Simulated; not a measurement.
Computed results, one entry a study.

```json
{"subject": "The perfect Fe wire along [100], 4 atoms a period", "lattice_ang": [[9.63, 0.0, 0.0], [0.0, 9.63, 0.0], [0.0, 0.0, 2.6987]], "atoms": [["Fe", 0.3578, 0.5, 0.0], ["Fe", 0.6422, 0.5, 0.0], ["Fe", 0.5, 0.3578, 0.5], ["Fe", 0.5, 0.6422, 0.5]], "method": "DFT PBE, plane waves, PAW; relaxation of a wire's period; PAW set soft_1 (and 1 further level or step)", "program": "unnamed code", "settings_of_one_run": "cutoff 420 eV, 1×1×29 k-mesh, Fermi-Dirac occupations, smearing width 0.05 eV, collinear spin, PAW set soft 1, starting moments 2.4 2.4 2.4 2.4 μB", "cost": "2 runs, 35 s in all on 8 threads of Arm Neoverse V1, shared host (the runs of this entry)", "notes": "The run is spin-polarised, with a total moment of 12.00 μB a cell (absolute 12.32). Values taken over the cell’s volume include its vacuum. No search over magnetic orders was made; another may lie lower.", "results": {"cell_length_pbe": "2.699 Å", "absolute_moment_pbe": "12.3 μB", "ballistic_conductance_by_band_crossings_a_lower_bound_pbe": "1.5 G₀"}}
```

[Logs are printed without paths, hosts, clocks, repeated set-up lines and the standing remarks that a program may print on its own settings, such as how far it seeks lower states.]

[Hosts, paths, dates, database ids (printed as entryN), source tags and the programs' standing remarks are cut or masked in the printed files.]
